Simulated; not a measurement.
## Simulated STM of W(321)

Aim: Tersoff-Hamann images and vacuum spectra of W(321).

Program: an electronic-structure code. Level of theory: plane-wave DFT, PBE-D3(BJ), built-in PAW, in the first sound run; inputs show where later runs differ. Results are calculated unless marked as measured.

### 1. Set-up

The cell holds 11 atoms: 11 W. Cell: a = 2.737 Å, b = 6.887 Å, c = 25.445 Å, α = 90.0°, β = 90.0°, γ = 97.6°. Vacuum lies along c.

### 2. Relaxation

The structure is relaxed first, because levels and dipoles at a surface follow the positions of the outer atoms.

File input.yaml:

```yaml
crystal:
  lattice:
    - [2.73664028, 0.0, 0.0]
    - [-0.91221343, 6.8263802, 0.0]
    - [0.0, 0.0, 25.4454552444]
  atoms:
    - { symbol: W, position: [0.64285714, 0.92857143, 0.3340478651] }
    - { symbol: W, position: [0.85714286, 0.57142857, 0.3672382921] }
    - { symbol: W, position: [0.07142857, 0.21428571, 0.400428719] }
    - { symbol: W, position: [0.28571429, 0.85714286, 0.433619146] }
    - { symbol: W, position: [0.5, 0.5, 0.466809573] }
    - { symbol: W, position: [0.71428571, 0.14285714, 0.5] }
    - { symbol: W, position: [0.92857143, 0.78571429, 0.533190427] }
    - { symbol: W, position: [0.14285714, 0.42857143, 0.566380854] }
    - { symbol: W, position: [0.35714286, 0.07142857, 0.599571281] }
    - { symbol: W, position: [0.57142857, 0.71428571, 0.6327617079] }
    - { symbol: W, position: [0.78571429, 0.35714286, 0.6659521349] }
kpoints:
  mp_grid: { grid: [10, 4, 1] }
hamiltonian:
  xc: pbe
  dispersion: d3bj
scf:
  occupations: { method: fermi_dirac, width: 0.1 }
  convergence: { dr2_threshold: 1.0e-08 }
efield:
  axis: 3
  dipole_correction: true
  ramp_position: 0.97
  ramp_width: 0.06
relax:
  f_tol: 0.015
  max_steps: 90
  constraints: [{ sites: [0, 1, 2] }]
output:
  write_potential: true
  write_density: true
  volumetric_format: npy
```

Run with:

```sh
$ dft run input.yaml --threads 4 --pin off --max-ram 6144MiB --backend cpu --events-out ev --progress --plain --runs-dir out
```

Numbers of over 12 decimals in the logs are rounded to 6 here.

Log:

```text
Engine: dft, x86_64-unknown-linux-gnu
Pseudopotentials: kind: paw
Pseudopotential: W, paw, valence charge 14, recommended cutoff 420 eV (normal), W.paw
Functional definition: PBE
  parameter kappa = 0.804
  parameter beta = 0.066725
  exchange = pbe_x(kappa = kappa, mu = beta*pi^2/3)
  correlation = pbe_c(beta = beta)
Crystal: 11 atoms, lattice volume = 475.355 Å³
Basis set: ecut = 420 eV, 9363 PW (Γ), exchange–correlation on 40×96×360 points (8 copies of the dense FFT grid, shifted against one another)
Bands: 93, of which v1, the nominal top of the filled ones, is band 77 counted from 1 (76 counted from 0)
Symmetry: 1 space group operations
k-points: 22 of 40 (time reversal used)
Non-local potential: W, projectors of the file, l = 0: 3, l = 1: 2, l = 2: 2, l = 3: 1
PAW form: soft (Blöchl's): semilocal exchange-correlation on the pseudo side does not see the compensation charge
PAW one-centre angular grid: W, 590 points (default); XC on 64 Gauss nodes
Initial density: superposition of atomic densities (neutral atoms: chi_scale 0, normalization atom), corrected by the library's trained network
Initial wavefunctions: pseudopotential atomic-orbital guess
Functional: x = pbe(κ = 0.804, μ = 0.219515), c = pbe(β = 0.066725)
SCF iter   1: F=—  HF=-114230.063564 eV  |F-HF|=—  |Δ(HF+E_count)|=         —  Δρ=6.48e-3  dr2=2.32e0  ethr=1.77e-3  p=-0.000 e·Å  D=-1.86e-10 V/Å  ΔV_dip=0.00 eV  dr2_dipole=3.34e-7  V_vac-E_F(+/−)=4.60/4.60 eV  ⟨swp⟩=9.9  Hψ=10237  notcnv=0
efield: sawtooth ramp at fractional position 0.9700 (set: `efield.ramp_position`, or a place that a band, a saddle search or an elastic batch's reference lends), width 0.0600; the density the first Hamiltonian is built on has a dipole p = -0.000 e·Å; the dipole correction subtracts the counter field D = -1.86e-10 V/Å, which shifts the + side's vacuum level by +0.00 eV against the − side's; the planar-averaged density in the ramp window peaks in size at 1.1e-5 e/Å³
preconditioner: auto → LDOS  [metal: Δε(μ)=0.032 eV  Ē_g=4.550 eV  σ=0.100 eV  W_gap=0.08  n_scr=74 (ndim 8)  ℏωp=13.8 eV  f_vac=0.551  D(μ)=8.80/eV (n_scr^D=40)  β→1.0]
SCF iter   2: F=—  HF=-114229.988216 eV  |F-HF|=—  |Δ(HF+E_count)|=   7.53e-2  Δρ=2.24e-3  dr2=1.38e-1  ethr=1.50e-3  p=-0.000 e·Å  D=-7.90e-7 V/Å  ΔV_dip=0.00 eV  dr2_dipole=3.35e-7  V_vac-E_F(+/−)=4.44/4.44 eV  ⟨swp⟩=2.5  Hψ=2570  notcnv=0
SCF iter   3: F=—  HF=-114229.982769 eV  |F-HF|=—  |Δ(HF+E_count)|=   5.45e-3  Δρ=3.35e-4  dr2=1.41e-3  ethr=8.94e-5  p=-0.000 e·Å  D=-2.64e-6 V/Å  ΔV_dip=0.00 eV  dr2_dipole=1.16e-8  V_vac-E_F(+/−)=4.44/4.44 eV  ⟨swp⟩=2.0  Hψ=2360  notcnv=0
SCF iter   4: F=—  HF=-114229.982955 eV  |F-HF|=—  |Δ(HF+E_count)|=   1.86e-4  Δρ=1.17e-4  dr2=1.09e-4  ethr=9.17e-7  p=-0.000 e·Å  D=-4.52e-7 V/Å  ΔV_dip=0.00 eV  dr2_dipole=2.80e-9  V_vac-E_F(+/−)=4.44/4.44 eV  ⟨swp⟩=3.2  Hψ=3679  notcnv=0
SCF iter   5: F=—  HF=-114229.982973 eV  |F-HF|=—  |Δ(HF+E_count)|=   1.84e-5  Δρ=4.36e-5  dr2=1.73e-5  ethr=7.06e-8  p=0.000 e·Å  D=1.45e-7 V/Å  ΔV_dip=-0.00 eV  dr2_dipole=1.88e-11  V_vac-E_F(+/−)=4.44/4.44 eV  ⟨swp⟩=3.5  Hψ=4387  notcnv=0
SCF iter   6: F=—  HF=-114229.982934 eV  |F-HF|=—  |Δ(HF+E_count)|=   3.89e-5  Δρ=1.48e-5  dr2=2.52e-6  ethr=1.12e-8  p=-0.000 e·Å  D=-2.84e-7 V/Å  ΔV_dip=0.00 eV  dr2_dipole=5.35e-11  V_vac-E_F(+/−)=4.43/4.43 eV  ⟨swp⟩=2.6  Hψ=3980  notcnv=0
SCF iter   7: F=—  HF=-114229.982929 eV  |F-HF|=—  |Δ(HF+E_count)|=   5.19e-6  Δρ=4.80e-6  dr2=1.36e-7  ethr=1.64e-9  p=0.000 e·Å  D=1.04e-7 V/Å  ΔV_dip=-0.00 eV  dr2_dipole=7.14e-12  V_vac-E_F(+/−)=4.43/4.43 eV  ⟨swp⟩=2.6  Hψ=3017  notcnv=0
SCF iter   8: F=—  HF=-114229.982929 eV  |F-HF|=—  |Δ(HF+E_count)|=   2.19e-7  Δρ=1.67e-6  dr2=2.55e-8  ethr=6.49e-12  p=-0.000 e·Å  D=-4.54e-8 V/Å  ΔV_dip=0.00 eV  dr2_dipole=2.45e-12  V_vac-E_F(+/−)=4.43/4.43 eV  ⟨swp⟩=13.1  Hψ=17184  notcnv=0
SCF iter   9: F=-114229.982929 eV  HF=-114229.982929 eV  |F-HF|=4.09e-9  |Δ(HF+E_count)|=   1.54e-8  Δρ=5.72e-7  dr2=3.31e-9  ethr=6.49e-12  p=0.000 e·Å  D=4.32e-8 V/Å  ΔV_dip=-0.00 eV  dr2_dipole=1.31e-12  V_vac-E_F(+/−)=4.43/4.43 eV  ⟨swp⟩=11.8  Hψ=15159  notcnv=0
SCF 1 converged in 9 iterations: F = -114229.982929 eV  dr2 = 3.31e-9
  greatest PAW one-centre occupation: 1.000 electrons in one spin orbital (limit 2), on the W atom at site 10 (counted from 0), in its partial waves of l = 0
relax step   1: F+E_penalty+E_count = -114229.98292937 eV  Δ(F+E_penalty+E_count) = +0.000e0 eV  max|allowed force component| = 1.640e0 eV/Å  Δτ_max = 0.0000 Å  (9 SCF iters, accepted)
Initial density: handed on by an earlier stage of this run
Initial wavefunctions: those handed on with the density
iter 1 solved again at ethr=7.44e-4 eV; its pass at ethr=3.10e-3 eV (dr2=1.15e0 eV) is discarded
SCF iter   1: F=—  HF=-114230.315242 eV  |F-HF|=—  |Δ(HF+E_count)|=         —  Δρ=1.02e-2  dr2=1.18e0  ethr=7.44e-4  p=-0.000 e·Å  D=-1.84e-7 V/Å  ΔV_dip=0.00 eV  dr2_dipole=1.41e-2  V_vac-E_F(+/−)=4.48/4.48 eV  ⟨swp⟩=1.9  Hψ=7984  notcnv=0
efield: sawtooth ramp at fractional position 0.9700 (set: `efield.ramp_position`, or a place that a band, a saddle search or an elastic batch's reference lends), width 0.0600; the density the first Hamiltonian is built on has a dipole p = -0.000 e·Å; the dipole correction subtracts the counter field D = -1.84e-7 V/Å, which shifts the + side's vacuum level by +0.00 eV against the − side's; the planar-averaged density in the ramp window peaks in size at 3.2e-6 e/Å³
preconditioner: auto → LDOS  [metal: Δε(μ)=0.013 eV  Ē_g=4.625 eV  σ=0.100 eV  W_gap=0.03  n_scr=74 (ndim 8)  ℏωp=13.8 eV  f_vac=0.556  D(μ)=7.78/eV (n_scr^D=34)  β→1.0]
SCF iter   2: F=—  HF=-114230.311963 eV  |F-HF|=—  |Δ(HF+E_count)|=   3.28e-3  Δρ=6.33e-3  dr2=8.14e-1  ethr=7.44e-4  p=0.014 e·Å  D=5.26e-3 V/Å  ΔV_dip=-0.13 eV  dr2_dipole=3.64e-4  V_vac-E_F(+/−)=4.26/4.39 eV  ⟨swp⟩=3.7  Hψ=4088  notcnv=0
SCF iter   3: F=—  HF=-114230.173629 eV  |F-HF|=—  |Δ(HF+E_count)|=   1.38e-1  Δρ=1.32e-3  dr2=1.89e-2  ethr=5.29e-4  p=0.002 e·Å  D=5.83e-4 V/Å  ΔV_dip=-0.01 eV  dr2_dipole=2.32e-5  V_vac-E_F(+/−)=4.41/4.42 eV  ⟨swp⟩=2.2  Hψ=3390  notcnv=0
SCF iter   4: F=—  HF=-114230.170425 eV  |F-HF|=—  |Δ(HF+E_count)|=   3.20e-3  Δρ=3.39e-4  dr2=9.90e-4  ethr=1.23e-5  p=0.001 e·Å  D=2.24e-4 V/Å  ΔV_dip=-0.01 eV  dr2_dipole=1.30e-4  V_vac-E_F(+/−)=4.40/4.40 eV  ⟨swp⟩=3.0  Hψ=4003  notcnv=0
[...]
SCF iter   8: F=—  HF=-114230.276012 eV  |F-HF|=—  |Δ(HF+E_count)|=   1.39e-5  Δρ=4.60e-6  dr2=2.11e-7  ethr=1.16e-9  p=-0.004 e·Å  D=-1.61e-3 V/Å  ΔV_dip=0.04 eV  dr2_dipole=1.69e-9  V_vac-E_F(+/−)=4.42/4.38 eV  ⟨swp⟩=3.1  Hψ=3844  notcnv=0
SCF iter   9: F=—  HF=-114230.276012 eV  |F-HF|=—  |Δ(HF+E_count)|=   1.92e-7  Δρ=1.70e-6  dr2=3.65e-8  ethr=1.37e-10  p=-0.004 e·Å  D=-1.64e-3 V/Å  ΔV_dip=0.04 eV  dr2_dipole=1.20e-9  V_vac-E_F(+/−)=4.43/4.38 eV  ⟨swp⟩=3.0  Hψ=3944  notcnv=0
SCF iter  10: F=-114230.276012 eV  HF=-114230.276012 eV  |F-HF|=7.16e-9  |Δ(HF+E_count)|=   1.53e-8  Δρ=5.54e-7  dr2=3.74e-9  ethr=6.49e-12  p=-0.004 e·Å  D=-1.65e-3 V/Å  ΔV_dip=0.04 eV  dr2_dipole=2.59e-10  V_vac-E_F(+/−)=4.43/4.38 eV  ⟨swp⟩=11.8  Hψ=15344  notcnv=0
SCF 3 converged in 10 iterations: F = -114230.276012 eV  dr2 = 3.74e-9
relax step   3: F+E_penalty+E_count = -114230.27601232 eV  Δ(F+E_penalty+E_count) = -1.053e-1 eV  max|allowed force component| = 3.145e-1 eV/Å  Δτ_max = 0.1440 Å  (10 SCF iters, accepted)
[...]
relax step   4: F+E_penalty+E_count = -114230.27949692 eV  Δ(F+E_penalty+E_count) = -3.485e-3 eV  max|allowed force component| = 3.194e-1 eV/Å  Δτ_max = 0.1327 Å  (10 SCF iters, accepted)
[...]
relax step   5: F+E_penalty+E_count = -114230.29869524 eV  Δ(F+E_penalty+E_count) = -1.920e-2 eV  max|allowed force component| = 3.682e-2 eV/Å  Δτ_max = 0.0566 Å  (9 SCF iters, accepted)
SCF iter   1: F=—  HF=-114230.299258 eV  |F-HF|=—  |Δ(HF+E_count)|=         —  Δρ=5.71e-4  dr2=1.01e-3  ethr=1.83e-5  p=-0.005 e·Å  D=-2.05e-3 V/Å  ΔV_dip=0.05 eV  dr2_dipole=5.09e-5  V_vac-E_F(+/−)=4.43/4.38 eV  ⟨swp⟩=3.0  Hψ=3668  notcnv=0
efield: sawtooth ramp at fractional position 0.9700 (set: `efield.ramp_position`, or a place that a band, a saddle search or an elastic batch's reference lends), width 0.0600; the density the first Hamiltonian is built on has a dipole p = -0.005 e·Å; the dipole correction subtracts the counter field D = -2.05e-3 V/Å, which shifts the + side's vacuum level by +0.05 eV against the − side's; the planar-averaged density in the ramp window peaks in size at 3.0e-6 e/Å³
preconditioner: auto → LDOS  [metal: Δε(μ)=0.022 eV  Ē_g=4.623 eV  σ=0.100 eV  W_gap=0.05  n_scr=74 (ndim 8)  ℏωp=13.8 eV  f_vac=0.557  D(μ)=7.85/eV (n_scr^D=36)  β→1.0]
SCF iter   2: F=—  HF=-114230.299150 eV  |F-HF|=—  |Δ(HF+E_count)|=   1.08e-4  Δρ=1.54e-4  dr2=1.94e-4  ethr=6.59e-7  p=-0.005 e·Å  D=-1.98e-3 V/Å  ΔV_dip=0.05 eV  dr2_dipole=9.61e-6  V_vac-E_F(+/−)=4.43/4.38 eV  ⟨swp⟩=3.2  Hψ=4364  notcnv=0
SCF iter   3: F=—  HF=-114230.299125 eV  |F-HF|=—  |Δ(HF+E_count)|=   2.47e-5  Δρ=6.12e-5  dr2=5.25e-5  ethr=1.26e-7  p=-0.005 e·Å  D=-2.07e-3 V/Å  ΔV_dip=0.05 eV  dr2_dipole=2.22e-7  V_vac-E_F(+/−)=4.43/4.38 eV  ⟨swp⟩=2.2  Hψ=3596  notcnv=0
SCF iter   4: F=—  HF=-114230.299133 eV  |F-HF|=—  |Δ(HF+E_count)|=   7.56e-6  Δρ=1.59e-5  dr2=1.71e-6  ethr=3.41e-8  p=-0.005 e·Å  D=-2.06e-3 V/Å  ΔV_dip=0.05 eV  dr2_dipole=1.66e-7  V_vac-E_F(+/−)=4.43/4.38 eV  ⟨swp⟩=3.1  Hψ=3872  notcnv=0
SCF iter   5: F=—  HF=-114230.299123 eV  |F-HF|=—  |Δ(HF+E_count)|=   1.04e-5  Δρ=5.04e-6  dr2=1.78e-7  ethr=1.11e-9  p=-0.005 e·Å  D=-2.07e-3 V/Å  ΔV_dip=0.05 eV  dr2_dipole=1.52e-8  V_vac-E_F(+/−)=4.43/4.38 eV  ⟨swp⟩=2.4  Hψ=3827  notcnv=0
SCF iter   6: F=—  HF=-114230.299123 eV  |F-HF|=—  |Δ(HF+E_count)|=   2.40e-7  Δρ=2.39e-6  dr2=5.37e-8  ethr=1.16e-10  p=-0.005 e·Å  D=-2.07e-3 V/Å  ΔV_dip=0.05 eV  dr2_dipole=1.40e-9  V_vac-E_F(+/−)=4.43/4.38 eV  ⟨swp⟩=3.4  Hψ=4439  notcnv=0
SCF iter   7: F=-114230.299123 eV  HF=-114230.299123 eV  |F-HF|=8.51e-9  |Δ(HF+E_count)|=   4.92e-8  Δρ=6.90e-7  dr2=2.78e-9  ethr=6.49e-12  p=-0.005 e·Å  D=-2.07e-3 V/Å  ΔV_dip=0.05 eV  dr2_dipole=3.52e-12  V_vac-E_F(+/−)=4.43/4.38 eV  ⟨swp⟩=9.5  Hψ=16087  notcnv=0
SCF 6 converged in 7 iterations: F = -114230.299123 eV  dr2 = 2.78e-9
relax step   6: F+E_penalty+E_count = -114230.29912295 eV  Δ(F+E_penalty+E_count) = -4.277e-4 eV  max|allowed force component| = 9.159e-3 eV/Å  Δτ_max = 0.0127 Å  (7 SCF iters, accepted)
NSCF: frozen V_eff on 22 k-points
the band table was solved once a step of the walk had ended and its energy, with any forces and stress, was formed, with the checks that follow a solve (9692 applications of the Hamiltonian). They found nothing against the state; the energy, forces and stress were not computed again (output.eigenvalues in the input reference)
SCF converged after 7 iterations
Free energy (F): -114230.299123 eV
Harris-Foulkes:  -114230.299123 eV  (|F-HF|=8.51e-9)
Internal energy: -114230.038538 eV  (E = F + TS)
E sigma→0 (E₀):  -114230.168830 eV
Entropy (-TS):   -0.260585 eV (-23.690 meV/atom)
Fermi energy:    5.553230 eV
Dipole field:    D = -0.002076 V/Å  (p = -0.005454 e·Å, saw-weighted, corrected)
Work function:   Φ+ = 4.4327 eV   Φ− = 4.3799 eV
Levels:          The Fermi level and band energies are counted from a zero that moves with the ramp; work functions are not
--- Per-component energies (eV) ---
  E_band       = -3495.073844
  E_kinetic    = 4936.021597
  E_local      = -205304.539207  (includes V_loc(G=0)·N_el)
  E_nonlocal   = 14.385388
  E_hartree    = 100423.619350
  E_xc         = -2926.047400
  E_vxc        = -2613.099727  (∫ρ·V_xc dr)
  E_paw        = -94188.197613  (= ΣΔE_a)
  E_vpaw       = -1375.071479  (= ΣTr[D̂ρ^β])
  E_aug_tail   = -0.000653  (compensation charges beyond the density's cutoff)
  E_efield     = 0.000006  (sawtooth field / dipole correction)
  E_vefield    = -0.016763  (∫n·V_field dr)
  E_ewald      = 82820.236086
  E_disp       = -5.516091  (pairwise vdW)
  E_smearing   = -0.260585  (= −TS)
  E_closure    = -0.000000  (closes the sum)
  Σ components = -114230.299123   (vs F -114230.299123, Δ=0.00e0)
--- Forces (eV/Å), atoms counted from 1 ---
  atom   1  W     -0.28141114    -0.13620418     1.25170247
  atom   2  W     -0.17869381     0.07738915     0.09743248
  atom   3  W      0.46494259     0.05694021    -1.34780523
  atom   4  W      0.00272162     0.00301732    -0.00604914
  atom   5  W      0.00544729    -0.00093493    -0.00307844
  atom   6  W     -0.00418863     0.00383914    -0.00105501
  atom   7  W     -0.00509241     0.00532703     0.00254190
  atom   8  W     -0.00266129     0.00019490    -0.00055720
  atom   9  W     -0.00091701    -0.00915887     0.00189950
  atom  10  W      0.00258066     0.00351911    -0.00109283
  atom  11  W     -0.00271773    -0.00393288     0.00605473
  max |Σ_I F_I| component: 1.02e-5 eV/Å
--- Band table (eV; the first three rows and the last of 22) ---
  k-point 0: bands = [... 73 lower, 4.4209, 4.6902, 5.0440, 5.3108, 5.4383, 5.6883, 6.1240, 6.1692, ... 12 higher]
  k-point 1: bands = [... 73 lower, 4.6038, 4.6402, 5.0977, 5.2014, 5.7725, 5.9854, 6.3996, 6.5533, ... 12 higher]
  k-point 2: bands = [... 73 lower, 4.4001, 4.9946, 5.4499, 5.6318, 5.7352, 6.0477, 6.5081, 6.5785, ... 12 higher]
  k-point 21: bands = [... 73 lower, 5.1599, 5.8981, 5.9498, 6.1440, 6.3689, 6.5672, 6.6684, 6.8988, ... 12 higher]
--- Relaxed structure (6 steps of the walk, 6 accepted, 0 SCFs on fresh bases) ---
  F+E_penalty+E_count = -114230.29912295 eV   max|allowed force component| = 9.159e-3 eV/Å
  atoms:
    - { symbol: W, position: [0.64285714, 0.92857143, 0.334048] }
    - { symbol: W, position: [0.85714286, 0.57142857, 0.3672382921] }
    - { symbol: W, position: [0.071429, 0.21428571, 0.400428719] }
    - { symbol: W, position: [0.299248, 0.858416, 0.429905] }
    - { symbol: W, position: [0.520174, 0.503409, 0.464177] }
    - { symbol: W, position: [0.723403, 0.143486, 0.499068] }
    - { symbol: W, position: [0.935332, 0.787971, 0.531658] }
    - { symbol: W, position: [0.156274, 0.429688, 0.564651] }
    - { symbol: W, position: [0.359589, 0.071135, 0.600134] }
    - { symbol: W, position: [0.608016, 0.719033, 0.628173] }
    - { symbol: W, position: [0.839930, 0.367883, 0.657841] }
```

Elapsed: 2.5 min, on 4 threads of AMD EPYC 7B13 (Zen 3), shared host; peak memory 1.5 GiB; 9.7 min of CPU time.

Relaxation path:

```csv
step,energy less that of the first step (eV),largest force component (eV/Å)
1,0.0000,1.6398
2,-0.1878,1.5114
3,-0.2931,0.3145
4,-0.2966,0.3194
5,-0.3158,0.0368
6,-0.3162,0.0092
```

The atoms that moved most (Å):

```csv
atom,dx,dy,dz,length
W11,0.139,0.073,-0.206,0.259
W10,0.096,0.032,-0.117,0.154
W4,0.036,0.009,-0.095,0.101
W5,0.052,0.023,-0.067,0.088
W8,0.036,0.008,-0.044,0.057
W7,0.016,0.015,-0.039,0.045
W6,0.024,0.004,-0.024,0.034
W9,0.007,-0.002,0.014,0.016
```

Numbers from this step:

```
energy at zero smearing        : -114230.1688 eV
work function, upper face      : 4.433 eV
work function, lower face      : 4.380 eV
dipole along the normal        : -0.005454 e·Å
step between the vacuum levels : 0.05283 eV
```

The relaxation took 6 steps and lowered the energy by 0.32 eV; the largest force on the free atoms ends at 0.0092 eV/Å.

The work function of the upper face is 4.43 eV.

(Part 1 of 3 ends here.)

[Logs are printed without paths, hosts, clocks, repeated set-up lines and the standing remarks that a program may print on its own settings, such as how far it seeks lower states.]

[Hosts, paths, dates, database ids (printed as entryN), source tags and the programs' standing remarks are cut or masked in the printed files.]
